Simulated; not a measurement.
# F-SiSi-F chair monolayer in a perpendicular field

Wanted: the out-of-plane response of the F-SiSi-F chair monolayer. A positive field points along +c.

Method: plane-wave DFT, PBE-D3(BJ), built-in PAW.

Report form: the programs' logs are mostly left out.

## (1) Starting point

The cell holds 4 atoms: 2 F and 2 Si. Its edges and angles: a = 3.663 Å, b = 3.663 Å, c = 39.200 Å, α = 90.0°, β = 90.0°, γ = 120.0°. Vacuum lies along c.

## (2) Relaxing the slab

The starting cell is a guess, so the in-plane lattice and the atoms are relaxed first, with the slab cut off from its images along the normal.

The input, input.yaml:

```yaml
crystal:
  lattice:
    - [3.663, 0.0, 0.0]
    - [-1.8315, 3.1722510541, 0.0]
    - [0.0, 0.0, 39.2000000002]
  atoms:
    - { symbol: F, position: [0.6666666667, 0.3333333333, 0.4477040816] }
    - { symbol: Si, position: [0.6666666667, 0.3333333333, 0.4905612245] }
    - { symbol: Si, position: [0.3333333333, 0.6666666667, 0.5094387755] }
    - { symbol: F, position: [0.3333333333, 0.6666666667, 0.5522959184] }
  periodic: [true, true, false]
kpoints:
  mp_grid: { grid: [12, 12, 1] }
hamiltonian:
  xc: pbe
  dispersion: d3bj
scf:
  occupations: { method: fermi_dirac, width: 0.05 }
  convergence: { dr2_threshold: 1.0e-09 }
relax:
  f_tol: 0.004
  max_steps: 90
  cell: {}
output:
  write_potential: true
  write_density: true
  volumetric_format: npy
```

Started as:

```bash
dft run input.yaml --threads 2 --pin off --max-ram 3072MiB --backend cpu --events-out ev --progress --plain --runs-dir out
```

Wall time 47 s (2 threads of Intel Xeon Platinum 8375C at 2.90GHz (Ice Lake), shared host); peak memory 0.74 GiB; 90 s of CPU time.

Step by step:

```csv
step,energy less that of the first step (eV),largest force component (eV/Å),volume (Å³)
1,0.0000,2.1584,455.50
2,-0.2782,1.2294,487.97
3,-0.3571,0.2117,512.67
4,-0.3565,0.1288,512.67
5,-0.3581,0.0121,513.70
6,-0.3581,0.0016,513.70
7*,-0.4112,0.0060,513.70
8,-0.4155,0.0014,522.87
9,-0.4141,0.0016,527.52
10,-0.4148,0.0002,526.14
11*,-0.4197,0.0010,526.14
```

Relaxation steps marked * repeat the geometry before them on a plane-wave basis chosen anew for their cell, so energy and pressure can jump there. Relaxation step 4 was tried and not accepted.

The run keeps the 12 symmetry operations that it works with, so distortions that break them were not tested.

```csv
cell as run,before,after,change
a (Å),3.663,3.937,+7.5 %
b (Å),3.663,3.937,+7.5 %
```

The atoms that moved most (Å, along periodic axes as changes of fractional coordinates times the final cell, across vacuum about the mean position):

```csv
atom,dx,dy,dz,length
F4,0.000,0.000,-0.069,0.069
F1,0.000,0.000,0.069,0.069
Si2,0.000,0.000,0.016,0.016
Si3,0.000,0.000,-0.016,0.016
```

Final coordinates:

```cif
data_structure
_symmetry_space_group_name_H-M 'P 1'
_symmetry_Int_Tables_number 1
_cell_length_a 3.9368
_cell_length_b 3.9368
_cell_length_c 39.2000
_cell_angle_alpha 90.000
_cell_angle_beta 90.000
_cell_angle_gamma 120.000
_cell_volume 526.14
loop_
_atom_site_label
_atom_site_type_symbol
_atom_site_fract_x
_atom_site_fract_y
_atom_site_fract_z
_atom_site_occupancy
F1 F 0.66667 0.33333 0.44947 1
Si2 Si 0.66667 0.33333 0.49096 1
Si3 Si 0.33333 0.66667 0.50904 1
F4 F 0.33333 0.66667 0.55053 1
```

The lattice constant a goes from 3.663 to 3.937 Å.

## (3) Single point, field 0

A sawtooth potential applies the field, turning back in the middle of the vacuum. With the dipole correction the typed value is the field outside the slab. The induced dipole is small, so the SCF threshold is tight.

The cell differs from the one that the last finished run ended in (c 39.200 → 21.962 Å).

The input, input.yaml:

```yaml
crystal:
  lattice:
    - [3.936794778, 0.0, 0.0]
    - [-1.968397389, 3.4093642873, 0.0]
    - [0.0, 0.0, 21.9616696783]
  atoms:
    - { symbol: F, position: [0.6666666667, 0.3333333333, 0.409804907] }
    - { symbol: Si, position: [0.6666666667, 0.3333333333, 0.48386524] }
    - { symbol: Si, position: [0.3333333333, 0.6666666667, 0.51613476] }
    - { symbol: F, position: [0.3333333333, 0.6666666667, 0.590195093] }
kpoints:
  mp_grid: { grid: [18, 18, 1] }
  band_path:
    path: [[0, 0, 0], [0.5, 0, 0], [0.33333333, 0.33333333, 0], [0, 0, 0]]
    npoints: 16
hamiltonian:
  xc: pbe
  dispersion: d3bj
scf:
  occupations: { method: fermi_dirac, width: 0.02585 }
  convergence: { dr2_threshold: 1.0e-10 }
efield:
  axis: 3
  dipole_correction: true
  ramp_position: 0.97
  ramp_width: 0.06
  amplitude: 0
output:
  dos: { projected: true, e_range: [-6, 5] }
  write_potential: true
  write_density: true
  volumetric_format: npy
  elf: true
```

Elapsed: 12 s, on 2 threads; peak memory 0.59 GiB.

This step gave:

| Item | Value |
| --- | --- |
| dipole along the normal | 2.01e-6 e·Å |
| gap along the path | 0.6473 eV |
| smallest direct gap along the path | 0.6473 eV |
| ionisation energy, upper face | 6.424 eV |
| electron affinity, upper face | 5.777 eV |
| gap, the smaller of path and mesh | 0.6473 eV |

Running mean over a fixed 2.8 Å (it still follows the layers) of the planar mean; the ramp of the sawtooth is left out. Table of electron's electrostatic potential energy less the Fermi level by z:

```csv
z (Å),electron's electrostatic potential energy less the Fermi level (eV)
2.93,6.09
3.37,6.09
3.81,6.09
4.25,6.09
4.69,6.09
5.12,6.09
5.56,6.09
6.00,6.09
6.44,6.08
6.88,6.04
7.32,5.68
7.76,4.82
8.20,3.96
8.64,3.00
9.08,1.15
9.52,-1.42
9.96,-3.96
10.40,-5.37
10.83,-5.67
11.13,-5.67
11.57,-5.37
12.01,-3.96
12.44,-1.42
12.88,1.15
13.32,3.00
13.76,3.96
14.20,4.82
14.64,5.68
15.08,6.04
15.52,6.08
15.96,6.09
16.40,6.09
16.84,6.09
17.28,6.09
17.72,6.09
18.16,6.09
18.59,6.09
19.03,6.09
```

The density of states has structure finer than the step of the table below, so its rows give means over 0.2 eV, whole bins alone (the curve runs from -6 to 2.3 eV). Peaks (eV: height): -5.72: 11.7, -5.53: 10.0, -5.42: 18.4, -4.29: 2.81.

Density of states against energy, zero at the Fermi level of the run, which the smearing sets inside the gap; means over each step:

```csv
energy (eV),density of states (states/eV a cell)
-5.8,6.03
-5.6,7.25
-5.4,9.75
-5.2,4.11
-5.0,3.26
-4.8,0.974
-4.6,0.169
-4.4,0.985
-4.2,2.04
-4.0,1.14
-3.8,0.852
-3.6,0.696
-3.4,0.567
-3.2,0.495
-3.0,0.416
-2.8,0.864
-2.6,1.01
-2.4,1.02
-2.2,1.03
-2.0,1.08
-1.8,1.20
-1.6,1.54
-1.4,1.47
-1.2,0.995
-1.0,0.784
-0.8,0.646
-0.6,0.556
-0.4,0.325
-0.2,0
0.0,0
0.2,2.6e-5
0.4,0.123
0.6,0.287
0.8,0.430
1.0,0.547
1.2,0.665
1.4,1.46
1.6,1.42
1.8,0.884
2.0,0.760
2.2,0.622
```

Projected DOS per atom over height of the atomic layer and energy from the Fermi level. Layers: F Si Si F from below.

Ten even steps from '_' (0.00 states/eV) to '@' (3.75 states/eV), each cell a mean:
```
________
__....__
__....__
________
________
________
________
________
________
__....__
__....__
__....__
________
________
________
________
________
..____..
________
--____--
@@____@@
++....++
```
Columns: height of the atomic layer (Å) from 9 to 13.0 (not evenly spaced); rows upwards: energy from the Fermi level (eV) from -5.96 to 2.23.

Electronic bands along the path, in eV, zero at the Fermi level of the run, which the smearing sets inside the gap:

```csv
point,band 8,band 9,band 10,band 11,band 12,band 13,band 14,band 15
Γ,-5.37,-5.37,-0.34,-0.34,0.31,3.38,3.38,3.45
halfway,-5.39,-5.28,-2.82,-1.04,1.27,2.63,5.47,6.01
M,-5.42,-5.06,-4.29,-1.47,1.36,3.55,4.31,7.86
halfway,-5.51,-4.92,-4.34,-2.33,2.78,4.00,4.39,6.70
K,-5.58,-4.61,-4.61,-2.86,4.06,4.06,5.83,5.91
halfway,-5.44,-5.22,-3.07,-1.63,1.71,3.66,4.29,6.28
Γ,-5.37,-5.37,-0.34,-0.34,0.31,3.38,3.38,3.45
```

Electrostatic potential energy in the ca plane at fractional y = 0.333, with atoms of F and Si within 0.2 Å of it. With pseudopotentials it is smooth inside the atoms' cores, unlike the true potential.

Ten even steps from '0' (-40 eV) to '9' (2 eV), each cell a mean:
```
99999999999999999999998767889999999999999999
99999999999999999995476212588999999999999999
99999999999999999940013000278999999999999999
99999999999999999940013000278999999999999999
99999999999999999984365101578999999999999999
99999999999999999999988666789999999999999999
99999999999999999999998888888999999999999999
99999999999999999999999888788999999999999999
99999999999999999999999988788999999999999999
99999999999999999999999888888999999999999999
```
Columns run along c (16.0 Å, from fractional 0.08 to 0.81 of the cell; values clipped at the 3rd and 97th percentile), rows up along a (3.9 Å). Atoms in or near the plane, at fractional coordinates: F at (0.41, 0.67), Si at (0.48, 0.67).

Valence density in the ca plane at fractional y = 0.333, with atoms of F and Si within 0.2 Å of it. It is the smooth field of the valence electrons, not physical close to the nuclei.

Ten steps, logarithmic in the rise over the least value, from '0' (0.00 × 1e0 e/Å³) to '9' (9.59 × 1e0 e/Å³), each cell a mean:
```
00000000000000000012222233321000000000000000
00000000000000000146653333321000000000000000
00000000000000000269974212321000000000000000
00000000000000000269974212321000000000000000
00000000000000000146753333321000000000000000
00000000000000000012322233321000000000000000
00000000000000000000001223221110000000000000
00000000000000000000000122221111000000000000
00000000000000000000000122221111000000000000
00000000000000000000001123221110000000000000
```
Columns run along c (16.0 Å, from fractional 0.08 to 0.81 of the cell), rows up along a (3.9 Å). Atoms in or near the plane, at fractional coordinates: F at (0.41, 0.67), Si at (0.48, 0.67).

ELF in the ca plane at fractional y = 0.333, with atoms of F and Si within 0.2 Å of it. It is the smooth field of the valence electrons, not physical close to the nuclei.

Ten even steps from '0' (0.00) to '9' (0.90), each cell a mean:
```
00000000000000000245522599962000000000000000
00000000000000001478874368862000000000000000
00000000000000002688787233442000000000000000
00000000000000002687687233441000000000000000
00000000000000001589874257862000000000000000
00000000000000000256632589972000000000000000
00000000000000000012101589861012210000000000
00000000000000000000001367741134310000000000
00000000000000000000001367641134310000000000
00000000000000000011101589851012210000000000
```
Columns run along c (16.0 Å, from fractional 0.08 to 0.81 of the cell), rows up along a (3.9 Å). Atoms in or near the plane, at fractional coordinates: F at (0.41, 0.67), Si at (0.48, 0.67).

The gap is 0.65 eV, with the valence edge 6.42 eV and the conduction edge 5.78 eV under the upper vacuum level.

## (4) Atoms held, field 0.1 V/Å

Changes to input.yaml since step 3:

```diff
@@ -26,5 +26,4 @@
   ramp_width: 0.06
-  amplitude: 0
+  amplitude: 0.1
 output:
-  dos: { projected: true, e_range: [-6, 5] }
   write_potential: true
@@ -32,2 +31 @@
   volumetric_format: npy
-  elf: true
```

The job ended after 12 s (2 threads; peak memory 0.56 GiB; 23 s of CPU time).

The dipole is 0.0245 e·Å, and the gap 0.647 eV.

## (5) Atoms held, field -0.1 V/Å

Changes to input.yaml since step 4:

```diff
@@ -26,3 +26,3 @@
   ramp_width: 0.06
-  amplitude: 0.1
+  amplitude: -0.1
 output:
```

Elapsed: 15 s, on 2 threads; peak memory 0.53 GiB; 30 s of CPU time.

The dipole is -0.0245 e·Å, and the gap 0.647 eV.

## (6) Response, atoms held

This step: plane-wave DFT, PBE-D3(BJ), built-in PAW; response to a field along the normal, atoms held.

The dipoles give the slope, and the difference of two potentials shows where the field is screened.

This step gave:

```
equivalent conductor thickness p/(ε₀AE) : 3.302 Å
distance between the outer atoms        : 3.962 Å
```

The dipole of the cell by applied field:

```csv
applied field (V/Å),dipole of the cell (e·Å)
-0.1000,-0.0245
0.0000,2.0e-6
0.1000,0.0245
```

Local field over the applied field, running mean. From the potentials at -0.1 and 0.1 V/Å; running mean over 2.5 Å. Table of local field over applied field by z:

z (Å), local field over applied field and a bar from the least value:
```
      4.5      1.000 ##############################
      5.0      1.000 ##############################
      5.5      1.000 ##############################
      6.0      0.998 ##############################
      6.5      0.993 ##############################
      7.0      0.972 #############################
      7.5      0.913 ###########################
      8.0      0.821 #######################
      8.5      0.714 ###################
      9.0      0.605 ##############
      9.5      0.462 #########
     10.0      0.318 ###
     10.5      0.251 
     11.0      0.246 
     11.5      0.253 
     12.0      0.326 ###
     12.5      0.474 #########
     13.0      0.614 ###############
     13.5      0.722 ###################
     14.0      0.829 #######################
     14.5      0.919 ###########################
     15.0      0.974 #############################
     15.5      0.994 ##############################
     16.0      0.999 ##############################
     16.5      1.000 ##############################
     17.0      1.000 ##############################
     17.5      1.000 ##############################
```

Electrons, planar mean, per unit field. The induced electron density by z:

```csv
z (Å),induced electron density (e/Å³ per V/Å)
4.10,-8.7e-8
4.54,1.3e-7
4.83,1.7e-7
5.27,2.8e-7
5.56,9.0e-7
6.00,4.0e-6
6.30,1.0e-5
6.73,4.1e-5
7.03,1.0e-4
7.47,3.6e-4
7.76,7.8e-4
8.20,0.00206
8.49,0.00275
8.93,9.7e-4
9.37,7.1e-4
9.66,-3.5e-4
10.10,0.00198
10.40,0.00395
10.83,0.00184
11.13,-0.00184
11.57,-0.00395
11.86,-0.00198
12.30,3.5e-4
12.59,-7.1e-4
13.03,-9.7e-4
13.47,-0.00275
13.76,-0.00206
14.20,-7.8e-4
14.49,-3.6e-4
14.93,-1.0e-4
15.23,-4.1e-5
15.67,-1.0e-5
15.96,-4.0e-6
16.40,-9.0e-7
16.69,-2.8e-7
17.13,-1.7e-7
17.42,-1.3e-7
17.86,8.7e-8
```

The smaller of the gaps on the path and on the k-mesh, counted as 0 under 0.03 eV. The gap stays at 0.647 eV for applied field from -0.1 to 0.1 V/Å.

By hand: between -0.1 and 0.1 V/Å the dipole changes by 0.04898 e·Å, a slope of 0.2449 e·Å²/V. A perfect conductor of thickness t has p = ε₀AEt, so t = 180.95 × 0.2449 / 13.422 = 3.30 Å (e/ε₀ = 180.95 V·Å, A in Å²).

The induced dipole is that of a conductor 3.30 Å thick.

## (7) Outcome

| Quantity | Value |
| --- | --- |
| gap without field | 0.647 eV |
| ionisation energy, upper face | 6.42 eV |
| electron affinity, upper face | 5.78 eV |
| equivalent conductor thickness, atoms held | 3.30 Å |

What this shows: The induced dipole equals that of a perfect conductor 3.30 Å thick, while the outer atoms lie 3.96 Å apart; an out-of-plane ε follows only once a thickness t is chosen, by 1 − 1/ε = 3.30 Å / t. The gap stays within 0.01 eV of 0.65 eV over the fields run, up to 0.1 V/Å in size. Semilocal functionals give gaps that are too small, and excitons are not included.

[Logs are printed without paths, hosts, clocks, repeated set-up lines and the standing remarks that a program may print on its own settings, such as how far it seeks lower states.]

[Hosts, paths, dates, database ids (printed as entryN), source tags and the programs' standing remarks are cut or masked in the printed files.]

[Maps of the electrostatic potential energy from the program leave out the sawtooth potential of an applied field or a dipole correction, so their vacuum need not be flat; planar profiles and work functions include it.]

[The density of states shown here was stored with 400 of the rows of the run's finer table, so its peaks can read low, often by over a quarter, or be missed, and its means over a window can be off by a tenth or more.]
